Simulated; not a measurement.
# Bi2Te3 quintuple layer bilayer (AB) in a perpendicular field, part 2 of 3

Wanted: the out-of-plane response of the Bi2Te3 quintuple layer bilayer (AB). A positive field points along +c.

Plane-wave DFT, PBEsol-D3(BJ), built-in PAW (the session's first sound run).

So far. Step 2 (Relaxation): The lattice constant a goes from 4.440 to 4.294 Å.

## 3. Atoms held, field 0

A sawtooth potential applies the field, turning back in the middle of the vacuum. With the dipole correction the typed value is the field outside the slab. The induced dipole is small, so the SCF threshold is tight.

The cell differs from the one that the last finished run ended in (c 66.400 → 35.438 Å).

input.yaml

```yaml
crystal:
  lattice:
    - [4.294221232, 0.0, 0.0]
    - [-2.147110616, 3.7189046764, 0.0]
    - [0.0, 0.0, 35.4384574743]
  atoms:
    - { symbol: Te, position: [0.3333333333, 0.6666666667, 0.2539613923] }
    - { symbol: Bi, position: [0.6666666667, 0.3333333333, 0.3027418742] }
    - { symbol: Te, position: [0.0, 0.0, 0.3596399097] }
    - { symbol: Bi, position: [0.3333333333, 0.6666666667, 0.4163141343] }
    - { symbol: Te, position: [0.6666666667, 0.3333333333, 0.4655148541] }
    - { symbol: Te, position: [0.0, 0.0, 0.5344851459] }
    - { symbol: Bi, position: [0.3333333333, 0.6666666667, 0.5836858657] }
    - { symbol: Te, position: [0.6666666667, 0.3333333333, 0.6403600903] }
    - { symbol: Bi, position: [0.0, 0.0, 0.6972581258] }
    - { symbol: Te, position: [0.3333333333, 0.6666666667, 0.7460386077] }
kpoints:
  mp_grid: { grid: [12, 12, 1] }
  band_path:
    path: [[0, 0, 0], [0.5, 0, 0], [0.33333333, 0.33333333, 0], [0, 0, 0]]
    npoints: 16
hamiltonian:
  xc: pbesol
  dispersion: d3bj
scf:
  occupations: { method: fermi_dirac, width: 0.02585 }
  convergence: { dr2_threshold: 1.0e-10 }
efield:
  axis: 3
  dipole_correction: true
  ramp_position: 0.97
  ramp_width: 0.06
  amplitude: 0
output:
  dos: { projected: true, e_range: [-6, 5] }
  bader: true
  write_potential: true
  write_density: true
  volumetric_format: npy
  elf: true
```

The run is started by

```console
> dft run input.yaml --threads 4 --pin off --max-ram 12288MiB --backend cpu --events-out ev --progress --plain --runs-dir out
```

Numbers of over 12 decimals in the logs are rounded to 6 here.

The log of the run:

```text
[...]
Crystal: 10 atoms, lattice volume = 565.945 Å³
Basis set: ecut = 420 eV, 11045 PW (Γ)
Bands: 94, of which v1, the nominal top of the filled ones, is band 78 counted from 1 (77 counted from 0)
Symmetry: 6 space group operations
k-points: 19 of 144 (time reversal used)
[...]
SCF iter   1: F=—  HF=-90383.116827 eV  |F-HF|=—  |Δ(HF+E_count)|=         —  Δρ=1.93e-3  dr2=2.34e-1  ethr=1.77e-3  p=0.000 e·Å  D=1.25e-13 V/Å  ΔV_dip=-0.00 eV  dr2_dipole=9.81e-9  V_vac-E_F(+/−)=4.49/4.49 eV  ⟨swp⟩=8.6  Hψ=8061  notcnv=0  defer=37
efield: sawtooth ramp at fractional position 0.9700 (set: `efield.ramp_position`, or a place that a band, a saddle search or an elastic batch's reference lends), width 0.0600; the density the first Hamiltonian is built on has a dipole p = 0.000 e·Å; the dipole correction subtracts the counter field D = 1.25e-13 V/Å, which shifts the + side's vacuum level by -0.00 eV against the − side's; the planar-averaged density in the ramp window peaks in size at 3.6e-6 e/Å³
[...]
SCF iter   2: F=—  HF=-90383.187807 eV  |F-HF|=—  |Δ(HF+E_count)|=   7.10e-2  Δρ=2.95e-3  dr2=2.01e0  ethr=1.50e-4  p=-0.000 e·Å  D=-1.38e-5 V/Å  ΔV_dip=0.00 eV  dr2_dipole=6.09e-7  V_vac-E_F(+/−)=5.04/5.04 eV  ⟨swp⟩=3.0  Hψ=2427  notcnv=0  defer=173
[...]
SCF iter  18: F=-90383.101001 eV  HF=-90383.101001 eV  |F-HF|=1.16e-10  |Δ(HF+E_count)|=  1.46e-11  Δρ=1.81e-8  dr2=2.98e-12  ethr=1.00e-12  p=0.000 e·Å  D=1.81e-8 V/Å  ΔV_dip=-0.00 eV  dr2_dipole=6.05e-13  V_vac-E_F(+/−)=4.67/4.67 eV  ⟨swp⟩=2.0  Hψ=3344  notcnv=0
SCF 1 converged in 18 iterations: F = -90383.101001 eV  dr2 = 2.98e-12
[...]
NSCF: frozen V_eff on 49 k-points
efield: sawtooth ramp at fractional position 0.9700 (kept from the solve that this one continues, or follows in the run), width 0.0600; the density the first Hamiltonian is built on has a dipole p = 0.000 e·Å; the dipole correction subtracts the counter field D = 1.81e-8 V/Å, which shifts the + side's vacuum level by -0.00 eV against the − side's; the planar-averaged density in the ramp window peaks in size at 1.8e-6 e/Å³
[...]
SCF converged after 18 iterations
Free energy (F): -90383.101001 eV
[...]
Internal energy: -90383.101001 eV  (E = F + TS)
E sigma→0 (E₀):  -90383.101001 eV
Entropy (-TS):   -0.000000 eV (-0.000 meV/atom)
Fermi energy:    3.701583 eV
Dipole field:    D = -0.000001 V/Å  (p = -0.000002 e·Å, saw-weighted, corrected)
Work function:   Φ+ = 4.6739 eV   Φ− = 4.6739 eV
Levels:          The Fermi level and band energies are counted from a zero that moves with the ramp; work functions are not
[...]
--- Band table (eV; the first three rows and the last of 19) ---
  k-point 0: bands = [... 74 lower, 2.5442, 2.7092, 2.7092, 3.4169, 3.9860, 4.3647, 4.3647, 4.3662, ... 12 higher]
  k-point 1: bands = [... 74 lower, 2.7603, 2.8206, 3.0395, 3.2485, 4.1993, 4.4779, 4.5153, 4.5872, ... 12 higher]
  k-point 2: bands = [... 74 lower, 2.6362, 2.7953, 3.0125, 3.2085, 4.4087, 4.7072, 4.7555, 4.8830, ... 12 higher]
  k-point 18: bands = [... 74 lower, 2.0483, 2.5869, 2.5869, 2.8163, 4.8185, 4.8185, 5.2094, 5.7666, ... 12 higher]
--- Bader charges: 10 sites ---
  site symbol  charge [e]  shift [e]
     0     Te     -0.3954     0.0000
     1     Bi      0.6883     0.0000
     2     Te     -0.5838     0.0000
     3     Bi      0.6425     0.0000
     4     Te     -0.3516     0.0000
     5     Te     -0.3516     0.0000
     6     Bi      0.6425     0.0000
     7     Te     -0.5838     0.0000
     8     Bi      0.6883     0.0000
     9     Te     -0.3954     0.0000
  estimated error of the sums over rays = 3.0e-4 e
```

It took 2.4 min on 4 threads of AMD EPYC 7R13 (Zen 3), shared host; peak memory 2.7 GiB.

In the SCF lines HF is the Harris–Foulkes energy and dr2 the Hartree energy of the density residual, in eV; the loop may stop once dr2 is under the threshold and the program's other checks hold. Hψ counts applications of the Hamiltonian.

Numbers from this step:

```yaml
dipole_along_the_normal: -1.89e-6 e·Å
gap_along_the_path: 0.5367 eV
smallest_direct_gap_along_the_path: 0.5691 eV
ionisation_energy_upper_face: 4.926 eV
electron_affinity_upper_face: 4.389 eV
gap_the_smaller_of_path_and_mesh: 0.5367 eV
```

Running mean over a fixed 2.5 Å (it still follows the layers) of the planar mean; the ramp of the sawtooth is left out. The electron's electrostatic potential energy less the Fermi level by z:

```csv
z (Å),electron's electrostatic potential energy less the Fermi level (eV)
4,4.67
5,4.67
6,4.63
7,3.88
8,2.08
9,-1.11
10,-5.35
11,-6.04
12,-2.97
13,-1.43
14,-5.08
15,-6.16
16,-3.55
17,-0.251
18,0.0879
19,-1.59
20,-5.52
21,-6.01
22,-2.80
23,-1.53
24,-5.21
25,-6.10
26,-3.24
27,0.908
28,2.97
29,4.51
30,4.66
31,4.67
32,4.67
```

The density of states has structure finer than the step of the table below, so its rows give means over 0.2 eV, whole bins alone (the curve runs from -6 to 2.27 eV). Peaks (eV: height): -1.73: 14.2, -0.98: 15.9, -0.87: 16.9, 1.14: 14.7, 1.20: 18.4, 1.72: 13.8, 2.11: 17.0.

Density of states against energy, zero at the Fermi level of the run, which the smearing sets inside the gap; means over each step:

```
energy (eV)  density of states (states/eV a cell)
       -5.8                                     0
       -5.6                                  1.50
       -5.4                                  2.34
       -5.2                                  3.85
       -5.0                                  3.75
       -4.8                                  3.01
       -4.6                                  5.18
       -4.4                                  6.32
       -4.2                                  7.88
       -4.0                                  6.87
       -3.8                                  7.31
       -3.6                                  9.42
       -3.4                                  8.77
       -3.2                                  9.34
       -3.0                                  8.42
       -2.8                                  7.81
       -2.6                                  8.31
       -2.4                                  6.89
       -2.2                                  9.47
       -2.0                                  5.11
       -1.8                                  7.69
       -1.6                                  8.42
       -1.4                                  9.20
       -1.2                                  6.67
       -1.0                                  10.9
       -0.8                                  9.37
       -0.6                                  4.63
       -0.4                                 0.668
       -0.2                               0.00377
        0.0                                     0
        0.2                               0.00219
        0.4                                 0.218
        0.6                                  1.06
        0.8                                  5.56
        1.0                                  10.4
        1.2                                  12.0
        1.4                                  7.36
        1.6                                  5.02
        1.8                                  7.54
        2.0                                  8.32
```

Projected DOS per atom over height of the atomic layer and energy from the Fermi level. Layers: Te Bi Te Bi Te Te Bi Te Bi Te from below.

Values in states/eV, 22 rows by 10 columns, each cell a mean:
```
0.78 1.21 0.33 0.73 0.75 0.75 0.73 0.33 1.21 0.78
0.61 1.00 0.16 0.56 0.63 0.63 0.56 0.16 1.00 0.61
0.89 1.18 0.20 1.29 0.75 0.75 1.29 0.20 1.18 0.89
0.87 1.20 0.22 1.59 0.69 0.69 1.59 0.22 1.20 0.87
0.12 0.22 0.04 0.28 0.09 0.09 0.28 0.04 0.22 0.12
0.00 0.00 0.00 0.01 0.00 0.00 0.01 0.00 0.00 0.00
0.00 0.00 0.00 0.00 0.01 0.01 0.00 0.00 0.00 0.00
0.40 0.08 0.47 0.17 0.57 0.57 0.17 0.47 0.08 0.40
1.37 0.25 1.54 0.31 1.32 1.32 0.31 1.54 0.25 1.37
1.26 0.18 1.52 0.27 0.99 0.99 0.27 1.52 0.18 1.26
1.37 0.31 1.23 0.42 0.85 0.85 0.42 1.23 0.31 1.37
1.07 0.36 0.83 0.41 0.76 0.76 0.41 0.83 0.36 1.07
1.17 0.64 0.57 0.62 0.80 0.80 0.62 0.57 0.64 1.17
1.10 0.78 0.61 0.67 0.87 0.87 0.67 0.61 0.78 1.10
1.03 0.89 0.77 0.70 1.00 1.00 0.70 0.77 0.89 1.03
0.87 0.87 0.94 0.83 1.01 1.01 0.83 0.94 0.87 0.87
0.55 0.69 0.80 0.63 0.82 0.82 0.63 0.80 0.69 0.55
0.50 0.72 0.80 0.62 0.87 0.87 0.62 0.80 0.72 0.50
0.22 0.40 0.55 0.46 0.45 0.45 0.46 0.55 0.40 0.22
0.18 0.36 0.54 0.45 0.37 0.37 0.45 0.54 0.36 0.18
0.08 0.18 0.30 0.32 0.31 0.31 0.32 0.30 0.18 0.08
0.01 0.01 0.02 0.03 0.03 0.03 0.03 0.02 0.01 0.01
```
Columns: height of the atomic layer (Å) from 9 to 26.4 (not evenly spaced); rows upwards: energy from the Fermi level (eV) from -5.96 to 2.23.

The electronic bands at the labelled points (eV, zero at the Fermi level of the run, which the smearing sets inside the gap):

```csv
point,band 75,band 76,band 77,band 78,band 79,band 80,band 81,band 82
Γ,-1.16,-0.99,-0.99,-0.28,0.28,0.66,0.66,0.66
halfway,-1.26,-1.03,-0.96,-0.56,0.68,1.16,1.22,1.47
M,-1.56,-1.47,-1.15,-0.95,0.63,1.01,1.16,1.20
halfway,-1.46,-1.38,-1.00,-0.87,1.00,1.02,1.39,1.71
K,-1.65,-1.11,-1.11,-0.89,1.12,1.12,1.51,2.06
halfway,-1.22,-0.92,-0.89,-0.66,0.93,1.14,1.30,1.45
Γ,-1.16,-0.99,-0.99,-0.28,0.28,0.66,0.66,0.66
```

Valence density in the ca plane at fractional y = 0.667, with atoms of Te and Bi within 0.2 Å of it. It is the smooth field of the valence electrons, not physical close to the nuclei.

Ten steps, logarithmic in the rise over the least value, from '0' (0 e/Å³) to '9' (14 e/Å³), each cell a mean:
```
00000000000000000001111122112222111111122211
00000000000000000000011122222222110001122221
00000000000000000000111122212222111111122211
00000000000000000011221111111111111111111111
00000000000000000123332111000111123333211100
00000000000000001246753210000001135665311000
00000000000000002379984210000001247887421000
00000000000000002379984210000001247887421000
00000000000000001357763210000001135776321000
00000000000000001233332211000111123443211100
00000000000000000112221111111111111221111111
```
Columns run along c (16.0 Å, from fractional 0.05 to 0.50 of the cell), rows up along a (4.3 Å). Atoms in or near the plane, at fractional coordinates: Te at (0.25, 0.33), Bi at (0.42, 0.33).

ELF in the ca plane at fractional y = 0.667, with atoms of Te and Bi within 0.2 Å of it. It is the smooth field of the valence electrons, not physical close to the nuclei.

Values, 6 rows by 16 columns, each cell a mean:
```
0.00 0.00 0.00 0.00 0.00 0.03 0.14 0.23 0.28 0.32 0.53 0.61 0.22 0.26 0.58 0.46
0.00 0.00 0.00 0.00 0.01 0.08 0.29 0.36 0.30 0.29 0.50 0.58 0.23 0.28 0.56 0.43
0.00 0.00 0.00 0.00 0.07 0.46 0.68 0.53 0.47 0.15 0.24 0.29 0.37 0.39 0.35 0.21
0.00 0.00 0.00 0.01 0.14 0.66 0.52 0.13 0.49 0.12 0.04 0.19 0.33 0.27 0.25 0.05
0.00 0.00 0.00 0.01 0.13 0.63 0.57 0.22 0.50 0.12 0.07 0.20 0.36 0.31 0.25 0.06
0.00 0.00 0.00 0.00 0.04 0.36 0.65 0.58 0.42 0.18 0.33 0.38 0.33 0.36 0.42 0.28
```
Columns run along c (16.0 Å, from fractional 0.05 to 0.50 of the cell), rows up along a (4.3 Å). Atoms in or near the plane, at fractional coordinates: Te at (0.25, 0.33), Bi at (0.42, 0.33).

Electrostatic potential energy in the ca plane at fractional y = 0.667, with atoms of Te and Bi within 0.2 Å of it. With pseudopotentials it is smooth inside the atoms' cores, unlike the true potential.

Values in eV, 6 rows by 16 columns, each cell a mean:
```
  8   8   8   8   8   8   8   6   2   1   3   2   6   5   2   4
  8   8   8   8   8   8   7   5   2   2   3   3   5   5   3   4
  8   8   8   8   8   8   0  -8   2   5   6   5  -7 -11   4   7
  8   8   8   8   8   7  -5   6  -4   7   7   4 -26 -31   0   7
  8   8   8   8   8   7  -5   0  -3   7   7   4 -22 -29   1   7
  8   8   8   8   8   8   3  -4   3   5   6   5  -1  -4   4   6
```
Columns run along c (16.0 Å, from fractional 0.05 to 0.50 of the cell; values clipped at the 3rd and 97th percentile), rows up along a (4.3 Å). Atoms in or near the plane, at fractional coordinates: Te at (0.25, 0.33), Bi at (0.42, 0.33).

The gap is 0.54 eV, with the valence edge 4.93 eV and the conduction edge 4.39 eV under the upper vacuum level. Spin-orbit coupling, left out in this run, matters for the bands of elements this heavy.

## 4. Atoms held, field 0.03 V/Å

input.yaml, as its differences from that of step 3:

```diff
@@ -32,6 +32,4 @@
   ramp_width: 0.06
-  amplitude: 0
+  amplitude: 0.03
 output:
-  dos: { projected: true, e_range: [-6, 5] }
-  bader: true
   write_potential: true
@@ -39,2 +37 @@
   volumetric_format: npy
-  elf: true
```

The log of the run:

```text
[...]
Crystal: 10 atoms, lattice volume = 565.945 Å³
Basis set: ecut = 420 eV, 11045 PW (Γ)
Bands: 94, of which v1, the nominal top of the filled ones, is band 78 counted from 1 (77 counted from 0)
Symmetry: 6 space group operations
k-points: 19 of 144 (time reversal used)
[...]
k-point 0: bands = [... 74 lower, 2.5441, 2.7092, 2.7092, 3.4169, 3.9860, 4.3646, 4.3646, 4.3661, ... 12 higher]
  k-point 1: bands = [... 74 lower, 2.7604, 2.8205, 3.0395, 3.2485, 4.1993, 4.4779, 4.5153, 4.5872, ... 12 higher]
  k-point 2: bands = [... 74 lower, 2.6362, 2.7953, 3.0125, 3.2085, 4.4086, 4.7071, 4.7554, 4.8830, ... 12 higher]
  k-point 18: bands = [... 74 lower, 2.0482, 2.5845, 2.5893, 2.8162, 4.8163, 4.8206, 5.2093, 5.7654, ... 12 higher]
[key lines of the parts left out:]
SCF converged after 20 iterations
Free energy (F): -90383.101780 eV
Fermi energy:    3.701537 eV
Dipole field:    D = 0.016600 V/Å  (p = 0.051918 e·Å, saw-weighted, corrected)
```

It took 2.2 min on 4 threads; peak memory 2.4 GiB.

The dipole is 0.0519 e·Å, and the gap 0.537 eV.

## 5. Atoms held, field -0.03 V/Å

input.yaml, as its differences from that of step 4:

```diff
@@ -32,3 +32,3 @@
   ramp_width: 0.06
-  amplitude: 0.03
+  amplitude: -0.03
 output:
```

The log of the run:

```text
[...]
Crystal: 10 atoms, lattice volume = 565.945 Å³
Basis set: ecut = 420 eV, 11045 PW (Γ)
Bands: 94, of which v1, the nominal top of the filled ones, is band 78 counted from 1 (77 counted from 0)
Symmetry: 6 space group operations
k-points: 19 of 144 (time reversal used)
[...]
k-point 0: bands = [... 74 lower, 2.5441, 2.7092, 2.7092, 3.4169, 3.9860, 4.3646, 4.3646, 4.3661, ... 12 higher]
  k-point 1: bands = [... 74 lower, 2.7604, 2.8205, 3.0395, 3.2485, 4.1993, 4.4779, 4.5153, 4.5872, ... 12 higher]
  k-point 2: bands = [... 74 lower, 2.6362, 2.7953, 3.0125, 3.2085, 4.4086, 4.7071, 4.7554, 4.8830, ... 12 higher]
  k-point 18: bands = [... 74 lower, 2.0482, 2.5845, 2.5893, 2.8162, 4.8163, 4.8206, 5.2093, 5.7654, ... 12 higher]
[key lines of the parts left out:]
SCF converged after 20 iterations
Free energy (F): -90383.101780 eV
Fermi energy:    3.701537 eV
Dipole field:    D = -0.016600 V/Å  (p = -0.051917 e·Å, saw-weighted, corrected)
```

It took 2.2 min on 4 threads; peak memory 2.3 GiB; 8.7 min of CPU time.

The dipole is -0.0519 e·Å, and the gap 0.537 eV.

## 6. Single point, field 0.15 V/Å

input.yaml, as its differences from that of step 5:

```diff
@@ -32,3 +32,3 @@
   ramp_width: 0.06
-  amplitude: -0.03
+  amplitude: 0.15
 output:
```

The log of the run:

```text
[...]
Crystal: 10 atoms, lattice volume = 565.945 Å³
Basis set: ecut = 420 eV, 11045 PW (Γ)
Bands: 94, of which v1, the nominal top of the filled ones, is band 78 counted from 1 (77 counted from 0)
Symmetry: 6 space group operations
k-points: 19 of 144 (time reversal used)
[...]
k-point 0: bands = [... 74 lower, 2.5413, 2.7107, 2.7107, 3.4159, 3.9846, 4.3628, 4.3628, 4.3660, ... 12 higher]
  k-point 1: bands = [... 74 lower, 2.7615, 2.8180, 3.0411, 3.2477, 4.1975, 4.4761, 4.5139, 4.5866, ... 12 higher]
  k-point 2: bands = [... 74 lower, 2.6353, 2.7959, 3.0118, 3.2086, 4.4065, 4.7054, 4.7547, 4.8824, ... 12 higher]
  k-point 18: bands = [... 74 lower, 2.0470, 2.5744, 2.5982, 2.8160, 4.8064, 4.8282, 5.2077, 5.7601, ... 12 higher]
[key lines of the parts left out:]
SCF converged after 20 iterations
Free energy (F): -90383.120470 eV
Fermi energy:    3.700388 eV
Dipole field:    D = 0.083000 V/Å  (p = 0.259591 e·Å, saw-weighted, corrected)
```

Elapsed: 2.3 min, on 4 threads; peak memory 2.3 GiB; 8.8 min of CPU time.

The dipole is 0.260 e·Å, and the gap 0.536 eV.

## 7. Single point, field 0.25 V/Å

input.yaml, as its differences from that of step 6:

```diff
@@ -32,3 +32,3 @@
   ramp_width: 0.06
-  amplitude: 0.15
+  amplitude: 0.25
 output:
```

The log of the run:

```text
[...]
Crystal: 10 atoms, lattice volume = 565.945 Å³
Basis set: ecut = 420 eV, 11045 PW (Γ)
Bands: 94, of which v1, the nominal top of the filled ones, is band 78 counted from 1 (77 counted from 0)
Symmetry: 6 space group operations
k-points: 19 of 144 (time reversal used)
[...]
k-point 0: bands = [... 74 lower, 2.5363, 2.7134, 2.7134, 3.4140, 3.9822, 4.3594, 4.3594, 4.3657, ... 12 higher]
  k-point 1: bands = [... 74 lower, 2.7636, 2.8136, 3.0440, 3.2464, 4.1942, 4.4727, 4.5113, 4.5856, ... 12 higher]
  k-point 2: bands = [... 74 lower, 2.6335, 2.7970, 3.0104, 3.2088, 4.4027, 4.7022, 4.7534, 4.8813, ... 12 higher]
  k-point 18: bands = [... 74 lower, 2.0446, 2.5655, 2.6051, 2.8156, 4.7969, 4.8332, 5.2048, 5.7551, ... 12 higher]
[key lines of the parts left out:]
SCF converged after 20 iterations
Free energy (F): -90383.155084 eV
Fermi energy:    3.698261 eV
Dipole field:    D = 0.138346 V/Å  (p = 0.432692 e·Å, saw-weighted, corrected)
```

Wall time 2.2 min (4 threads); peak memory 2.4 GiB.

The dipole is 0.433 e·Å, and the gap 0.535 eV.

## 8. Single point, field -0.25 V/Å

input.yaml, as its differences from that of step 7:

```diff
@@ -32,4 +32,6 @@
   ramp_width: 0.06
-  amplitude: 0.25
+  amplitude: -0.25
 output:
+  dos: { projected: true, e_range: [-6, 5] }
+  bader: true
   write_potential: true
@@ -37 +39,2 @@
   volumetric_format: npy
+  elf: true
```

The log of the run:

```text
[...]
Crystal: 10 atoms, lattice volume = 565.945 Å³
Basis set: ecut = 420 eV, 11045 PW (Γ)
Bands: 94, of which v1, the nominal top of the filled ones, is band 78 counted from 1 (77 counted from 0)
Symmetry: 6 space group operations
k-points: 19 of 144 (time reversal used)
[...]
--- Bader charges: 10 sites ---
  site symbol  charge [e]  shift [e]
     0     Te     -0.3729     0.0000
     1     Bi      0.6849     0.0000
     2     Te     -0.5836     0.0000
     3     Bi      0.6463     0.0000
     4     Te     -0.3577     0.0000
     5     Te     -0.3453     0.0000
     6     Bi      0.6384     0.0000
     7     Te     -0.5838     0.0000
     8     Bi      0.6914     0.0000
     9     Te     -0.4176     0.0000
  estimated error of the sums over rays = 3.2e-4 e
[key lines of the parts left out:]
SCF converged after 20 iterations
Free energy (F): -90383.155084 eV
Fermi energy:    3.698261 eV
Dipole field:    D = -0.138346 V/Å  (p = -0.432691 e·Å, saw-weighted, corrected)
```

The job ended after 2.4 min (4 threads; peak memory 2.7 GiB; 9.6 min of CPU time).

The dipole is -0.433 e·Å, and the gap 0.535 eV.

[end of part 2 of 3]

[Logs are printed without paths, hosts, clocks, repeated set-up lines and the standing remarks that a program may print on its own settings, such as how far it seeks lower states.]

[Hosts, paths, dates, database ids (printed as entryN), source tags and the programs' standing remarks are cut or masked in the printed files.]

[Maps of the electrostatic potential energy from the program leave out the sawtooth potential of an applied field or a dipole correction, so their vacuum need not be flat; planar profiles and work functions include it.]

[The density of states shown here was stored with 400 of the rows of the run's finer table, so its peaks can read low, often by over a quarter, or be missed, and its means over a window can be off by a tenth or more.]
